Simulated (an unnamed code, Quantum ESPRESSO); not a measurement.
# Complex bands of SrZrO3, cubic perovskite type, lattice constant set to 4.305 Å, part 4 of 4

Wanted: the complex band structure of SrZrO3, cubic perovskite type, lattice constant set to 4.305 Å, as for a tunnel barrier.

Quantum ESPRESSO 7.5; plane-wave DFT, PBE, SG15 norm-conserving pseudopotentials; cross-check by the unnamed code with PAW datasets.

So far. Step 2 (SCF with pw.x): The run needed 11 iterations to bring the estimated error under 1e-09 Ry.

The structure was built from a prototype and need not be the compound's stable phase.

**6. Cross-check with the unnamed code**

As a check, the same structure is run in the unnamed code.

Level of this step: plane-wave DFT, PBE, unnamed-code PAW (unnamed code).

The input, input.yaml:

```yaml
crystal:
  lattice:
    - [4.305, 0.0, 0.0]
    - [0.0, 4.305, 0.0]
    - [0.0, 0.0, 4.305]
  atoms:
    - { symbol: Sr, position: [0.0, 0.0, 0.0] }
    - { symbol: O, position: [0.5, 0.5, 0.0] }
    - { symbol: Zr, position: [0.5, 0.5, 0.5] }
    - { symbol: O, position: [0.5, 0.0, 0.5] }
    - { symbol: O, position: [0.0, 0.5, 0.5] }
kpoints:
  mp_grid: { grid: [6, 6, 6] }
hamiltonian:
  xc: pbe
scf:
  occupations: { method: fixed }
  convergence: { dr2_threshold: 1.0e-09 }
output:
  transmission:
    leads: [[0, 0]]
    kpoints: [[0, 0], [0.5, 0], [0.5, 0.5], [0.25, 0]]
    e_range: [-1.92, 4.48]
    de: 0.16
```

On the command line:

```
dft run input.yaml --threads 2 --pin off --max-ram 4096MiB --backend cpu --events-out ev --progress --plain --runs-dir out
```

Numbers of over 12 decimals in the logs are rounded to 6 here.

Log:

```text
Engine: dft, x86_64-unknown-linux-gnu
Pseudopotentials: kind: paw
Pseudopotential: Sr, paw, valence charge 10, recommended cutoff 420 eV (normal), Sr.paw
Pseudopotential: O, paw, valence charge 6, recommended cutoff 420 eV (normal), O.paw
Pseudopotential: Zr, paw, valence charge 12, recommended cutoff 420 eV (normal), Zr.paw
Functional definition: PBE
  parameter kappa = 0.804
  parameter beta = 0.066725
  exchange = pbe_x(kappa = kappa, mu = beta*pi^2/3)
  correlation = pbe_c(beta = beta)
Crystal: 5 atoms, lattice volume = 79.785 Å³
Basis set: ecut = 420 eV, 1551 PW (Γ)
Bands: 25, of which v1, the nominal top of the filled ones, is band 20 counted from 1 (19 counted from 0)
Symmetry: 48 space group operations
Space group: Pm-3m (ITA 221), of the structure as read, at distance tolerance 4.3e-5 Å
k-points: 20 of 216
Non-local potential: Sr, projectors of the file, l = 0: 3, l = 1: 2, l = 2: 2
Non-local potential: O, projectors of the file, l = 0: 2, l = 1: 2, l = 2: 1
Non-local potential: Zr, projectors of the file, l = 0: 3, l = 1: 2, l = 2: 2, l = 3: 2
PAW form: soft (Blöchl's): semilocal exchange-correlation on the pseudo side does not see the compensation charge
PAW one-centre angular grid: Sr, 110 points (default); XC on 64 Gauss nodes
PAW one-centre angular grid: O, 110 points (default); XC on 64 Gauss nodes
PAW one-centre angular grid: Zr, 590 points (default); XC on 64 Gauss nodes
Initial density: superposition of atomic densities (neutral atoms: chi_scale 0, normalization atom), corrected by the library's trained network
Initial wavefunctions: pseudopotential atomic-orbital guess
Functional: x = pbe(κ = 0.804, μ = 0.219515), c = pbe(β = 0.066725)
SCF iter   1: F=—  HF=-9438.873788 eV  |F-HF|=—  |Δ(HF+E_count)|=         —  Δρ=8.63e-4  dr2=6.26e-4  ethr=1.77e-3  ⟨swp⟩=5.2  Hψ=2263  notcnv=0  defer=35
preconditioner: auto → Resta (q_TF=auto, 2.432 Å⁻¹)  ε∞=4.2  [insulator: Δε(μ)=3.080 eV  Ē_g=12.730 eV  n_scr=18 (ndim 8)  ℏωp=22.8 eV  f_vac=0.005  ε∞_Penn≈4.2]
SCF iter   2: F=—  HF=-9438.875379 eV  |F-HF|=—  |Δ(HF+E_count)|=   1.59e-3  Δρ=4.00e-4  dr2=1.02e-4  ethr=1.56e-6  ⟨swp⟩=3.2  Hψ=1253  notcnv=0  defer=56
SCF iter   3: F=—  HF=-9438.875429 eV  |F-HF|=—  |Δ(HF+E_count)|=   5.03e-5  Δρ=1.58e-4  dr2=2.48e-5  ethr=2.56e-7  ⟨swp⟩=2.1  Hψ=680  notcnv=0  defer=52
SCF iter   4: F=—  HF=-9438.875435 eV  |F-HF|=—  |Δ(HF+E_count)|=   5.89e-6  Δρ=1.24e-4  dr2=1.17e-5  ethr=6.19e-8  ⟨swp⟩=2.0  Hψ=734  notcnv=0  defer=46
SCF iter   5: F=—  HF=-9438.875430 eV  |F-HF|=—  |Δ(HF+E_count)|=   4.59e-6  Δρ=3.46e-5  dr2=1.35e-6  ethr=2.93e-8  ⟨swp⟩=2.0  Hψ=700  notcnv=0  defer=36
SCF iter   6: F=—  HF=-9438.875435 eV  |F-HF|=—  |Δ(HF+E_count)|=   5.24e-6  Δρ=5.60e-6  dr2=4.25e-8  ethr=3.37e-9  ⟨swp⟩=2.1  Hψ=739  notcnv=0  defer=27
SCF iter   7: F=—  HF=-9438.875435 eV  |F-HF|=—  |Δ(HF+E_count)|=   1.13e-8  Δρ=1.12e-6  dr2=1.53e-9  ethr=1.06e-10  ⟨swp⟩=2.1  Hψ=774  notcnv=0  defer=27
SCF iter   8: F=-9438.875435 eV  HF=-9438.875435 eV  |F-HF|=6.91e-11  |Δ(HF+E_count)|=  3.86e-10  Δρ=2.63e-7  dr2=1.21e-10  ethr=2.50e-12  ⟨swp⟩=11.2  Hψ=2088  notcnv=0
SCF 1 converged in 8 iterations: F = -9438.875435 eV  dr2 = 1.21e-10
  greatest PAW one-centre occupation: 0.995 electrons in one spin orbital (limit 2), on the Zr atom at site 2 (counted from 0), in its partial waves of l = 0
transmission: 8 of 32 steps passed
transmission: 16 of 32 steps passed
transmission: 24 of 32 steps passed
transmission: 32 of 32 steps passed
SCF converged after 8 iterations
Free energy (F): -9438.875435 eV
Harris-Foulkes:  -9438.875435 eV  (|F-HF|=6.91e-11)
Internal energy: -9438.875435 eV  (E = F + TS)
E sigma→0 (E₀):  -9438.875435 eV
Fermi energy:    7.710886 eV
--- Per-component energies (eV) ---
  E_band       = -229.838703
  E_kinetic    = 1096.439559
  E_local      = -2425.522994  (includes V_loc(G=0)·N_el)
  E_nonlocal   = 420.008862
  E_hartree    = 769.972371
  E_xc         = -557.022232
  E_vxc        = -636.052988  (∫ρ·V_xc dr)
  E_paw        = -6120.102007  (= ΣΔE_a)
  E_vpaw       = -224.663016  (= ΣTr[D̂ρ^β])
  E_aug_tail   = 0.007278  (compensation charges beyond the density's cutoff)
  E_ewald      = -2622.656272
  E_smearing   = -0.000000  (= −TS)
  E_closure    = -0.000000  (closes the sum)
  Σ components = -9438.875435   (vs F -9438.875435, Δ=0.00e0)
--- Band table (eV; the first three rows and the last of 20) ---
  k-point 0: bands = [... 16 lower, 6.8626, 7.3141, 7.3141, 7.3141, 10.8045, 10.8045, 10.8045, 11.5865, ... 1 higher]
  k-point 1: bands = [... 16 lower, 6.6703, 6.7199, 7.2484, 7.2484, 10.8774, 11.3123, 11.3123, 12.1100, ... 1 higher]
  k-point 2: bands = [... 16 lower, 6.2190, 6.4643, 7.1809, 7.1809, 11.0394, 12.3188, 12.3188, 13.1070, ... 1 higher]
  k-point 19: bands = [... 16 lower, 4.6232, 7.7109, 7.7109, 7.7109, 13.4509, 13.4509, 13.4509, 14.0159, ... 1 higher]
--- Transmission ---
  basis      : 161 plane waves across, 8 finite elements along
  points     : 4, as listed
  energies   : 41 from -1.920000 to 4.480000 eV about the Fermi level, 0.160000 eV apart; the leads are filled to 1.546826 eV, and channels, transmission and decay are at 1.600000 eV
  crystal 0  : Sr1O3Zr1, at the sites [0, 0], period 4.3050 Å: whole cells are its period
    offset         : up to 0.0000 Å between an atom of the period and one for which it stands
    channels       : 0.000000e0 a spin
    conductance    : none, the energies end too early or step too widely for 300 K: set another output.transmission.e_range or a lower de, or, where they end at an eighth of basis.ecutwfc, a higher one
    slowest decay  : 0.2724 /Å at (0.0000, 0.0000)
```

The job ended after 34 s (2 threads of Intel Xeon Platinum 8259CL at 2.50GHz (Skylake/Cascade Lake), shared host; peak memory 0.57 GiB).

This step gave:

```
free energy                                      : -9438.8754 eV
gap by band count                                : 3.094 eV
symmetry operations                              : 48
slowest decay at the grid energy nearest mid-gap : 0.2724 Å⁻¹
peak of the smallest κ at the zone centre        : 0.2782 Å⁻¹
peak of the smallest κ at (1/2, 0)               : 0.3171 Å⁻¹
peak of the smallest κ at (1/4, 0)               : 0.3080 Å⁻¹
valence top, on the run's zero                   : 7.711 eV
```

K across = (0, 0) in the cell's reciprocal vectors; values within 0.0025 1/Å of each other count once, columns are sorted by size at each energy, a dash where no further value was kept. Table of Im kz of the slowest decaying states by energy, zero at the highest filled level of the SCF mesh:

```tsv
energy (eV)	decay 1 (Å⁻¹)	decay 2 (Å⁻¹)	decay 3 (Å⁻¹)
-1.92	0.251	0.467	0.948
-1.60	0.195	0.319	0.531
-1.28	0.303	0.801	0.910
-0.96	0.368	0.890	0.969
-0.64	0.229	0.255	0.412
-0.32	0.0727	0.178	0.367
-0.16	0.123	0.251	0.400
0.00	0.155	0.284	0.426
0.16	0.179	0.305	0.447
0.48	0.214	0.329	0.473
0.80	0.239	0.339	0.475
1.12	0.256	0.338	0.472
1.44	0.268	0.329	0.464
1.76	0.276	0.311	0.452
2.08	0.278	0.284	0.437
2.40	0.245	0.275	0.418
2.72	0.188	0.266	0.397
2.88	0.145	0.257	0.379
3.20	0.228	0.365	0.435
3.52	0.177	0.223	0.345
3.84	0.0588	0.325	0.363
4.16	0.297	0.309	0.378
4.48	0.232	0.237	0.332
```

K across = (0, 0) in the cell's reciprocal vectors. Table of Re kz of states that move upwards by energy, zero at the highest filled level of the SCF mesh:

```tsv
energy (eV)	channel 1 (Å⁻¹)	channel 2 (Å⁻¹)	channel 3 (Å⁻¹)	channel 4 (Å⁻¹)
-1.92	-0.621	-0.141	-	-
-1.44	-0.454	-0.454	-0.356	-
-0.96	-0.222	-0.211	-0.167	-0.167
-0.48	-0.292	-0.292	-0.0764	-
-0.16	-	-	-	-
0.00	-	-	-	-
0.32	-	-	-	-
0.80	-	-	-	-
1.28	-	-	-	-
1.76	-	-	-	-
2.24	-	-	-	-
2.72	-	-	-	-
3.04	-	-	-	-
3.52	0.221	0.221	-	-
4.00	0.113	0.342	0.342	-
4.48	0.264	0.455	0.455	-
```

K across = (1/2, 0) in the cell's reciprocal vectors; values within 0.0025 1/Å of each other count once, columns are sorted by size at each energy, a dash where no further value was kept. Im kz of the slowest decaying states against energy, zero at the highest filled level of the SCF mesh:

```tsv
energy (eV)	decay 1 (Å⁻¹)	decay 2 (Å⁻¹)	decay 3 (Å⁻¹)
-1.92	0.0241	0.385	0.770
-1.60	0.138	0.292	0.347
-1.28	0.0310	0.403	0.495
-0.96	0.391	0.573	0.815
-0.64	0.510	0.623	0.897
-0.32	0.134	0.232	0.586
-0.16	0.168	0.279	0.616
0.00	0.148	0.193	0.310
0.16	0.213	0.303	0.332
0.48	0.244	0.359	0.546
0.80	0.267	0.371	0.569
1.12	0.284	0.372	0.580
1.44	0.298	0.366	0.585
1.76	0.307	0.353	0.584
2.08	0.315	0.332	0.578
2.40	0.302	0.319	0.568
2.72	0.260	0.321	0.554
2.88	0.233	0.322	0.545
3.20	0.155	0.321	0.525
3.52	0.318	0.499	0.668
3.84	0.312	0.468	0.651
4.16	0.305	0.428	0.629
4.48	0.295	0.377	0.573
```

K across = (1/2, 1/2) in the cell's reciprocal vectors; values within 0.0025 1/Å of each other count once, columns are sorted by size at each energy, a dash where no further value was kept. Im kz of the slowest decaying states against energy, zero at the highest filled level of the SCF mesh:

```tsv
energy (eV)	decay 1 (Å⁻¹)	decay 2 (Å⁻¹)	decay 3 (Å⁻¹)
-1.92	0.0959	0.535	0.971
-1.76	0.119	0.556	0.981
-1.44	0.0963	0.591	0.995
-1.28	0.606	1.000	1.13
-0.96	0.0379	0.631	1.01
-0.80	0.109	0.642	0.985
-0.64	0.147	0.651	0.920
-0.32	0.198	0.667	0.725
-0.16	0.217	0.526	0.674
0.00	0.0176	0.0620	0.233
0.32	0.260	0.276	0.690
0.48	0.271	0.333	0.694
0.80	0.289	0.419	0.700
0.96	0.297	0.452	0.703
1.12	0.304	0.481	0.704
1.44	0.315	0.527	0.706
1.60	0.320	0.546	0.706
1.76	0.324	0.561	0.706
2.08	0.330	0.584	0.704
2.24	0.333	0.591	0.702
2.56	0.336	0.599	0.697
2.72	0.336	0.600	0.694
2.88	0.337	0.599	0.690
3.20	0.336	0.591	0.681
3.36	0.335	0.585	0.675
3.52	0.333	0.577	0.669
3.84	0.328	0.556	0.656
4.00	0.325	0.543	0.613
4.32	0.317	0.512	0.521
4.48	0.312	0.472	0.494
```

K across = (1/4, 0) in the cell's reciprocal vectors; values within 0.0025 1/Å of each other count once, columns are sorted by size at each energy, a dash where no further value was kept. The Im kz of the slowest decaying states by energy, zero at the highest filled level of the SCF mesh:

```tsv
energy (eV)	decay 1 (Å⁻¹)	decay 2 (Å⁻¹)	decay 3 (Å⁻¹)
-1.92	0.0452	0.625	0.682
-1.76	0.0837	0.336	0.605
-1.44	0.0821	0.457	0.662
-1.28	0.0225	0.0537	0.0808
-0.96	0.397	0.430	0.511
-0.80	0.0228	0.490	0.498
-0.64	0.498	0.544	0.554
-0.32	0.119	0.213	0.329
-0.16	0.157	0.266	0.385
0.00	0.184	0.298	0.419
0.32	0.223	0.335	0.458
0.48	0.237	0.346	0.470
0.80	0.261	0.356	0.486
0.96	0.270	0.358	0.490
1.12	0.278	0.357	0.493
1.44	0.291	0.349	0.493
1.60	0.297	0.342	0.491
1.76	0.301	0.333	0.488
2.08	0.308	0.477	0.683
2.24	0.292	0.311	0.469
2.56	0.251	0.314	0.450
2.72	0.224	0.314	0.438
2.88	0.191	0.315	0.425
3.20	0.0691	0.315	0.391
3.36	0.315	0.369	0.607
3.52	0.316	0.343	0.586
3.84	0.264	0.333	0.477
4.00	0.204	0.311	0.341
4.32	0.0670	0.227	0.334
4.48	0.209	0.323	0.334
```

**7. Worked from the printed numbers**

T falls as exp(−2κd). With κ = 0.274 1/Å, 10 Å of barrier pass exp(−2 × 0.274 × 10) = 0.0041 of that channel, interfaces aside.

**8. Outcome**

```yaml
gap_on_the_scf_mesh: 3.10 eV
smallest_kappa_at_mid_gap_among_the_four_k_points_at_the_zone_centre: 0.274 Å⁻¹
peak_of_the_smallest_kappa_in_the_stop_band_at_the_zone_centre: 0.281 Å⁻¹
peak_of_the_smallest_kappa_in_the_stop_band_at_1_over_2_0: 0.319 Å⁻¹
peak_of_the_smallest_kappa_in_the_stop_band_at_1_over_4_0: 0.310 Å⁻¹
energy_of_the_peak_at_the_zone_centre_over_the_highest_filled_level: 2.08 eV
peak_at_the_zone_centre_by_dft: 0.278 Å⁻¹
```

What this shows: With a gap of 3.10 eV on the mesh, the smallest κ at mid-gap among the four k points, at the zone centre is 0.274 Å⁻¹ (PBE, SG15 norm-conserving). For a barrier with the Fermi level at mid-gap the slowest state found, at the zone centre, loses a factor of ten in probability every 4.2 Å or so. Stop bands away from the zone centre are mostly wider than the gap, so their peaks can lie above the conduction bottom. At the zone centre pwcond's peak is 0.281 and the unnamed code's 0.278 1/Å, 1 % apart. A semilocal gap is too small, often by a third to a half and by more in narrow-gap crystals, so real barriers decay faster. Spin-orbit coupling is left out; depending on the atoms that carry the levels of interest, it can split and shift them by tens to hundreds of meV.

[Logs are printed without paths, hosts, clocks, repeated set-up lines and the standing remarks that a program may print on its own settings, such as how far it seeks lower states.]

[Hosts, paths, dates, database ids (printed as entryN), source tags and the programs' standing remarks are cut or masked in the printed files.]

[Maps of the electrostatic potential energy from the unnamed code leave out the sawtooth potential of an applied field or a dipole correction, so their vacuum need not be flat; planar profiles and work functions include it.]
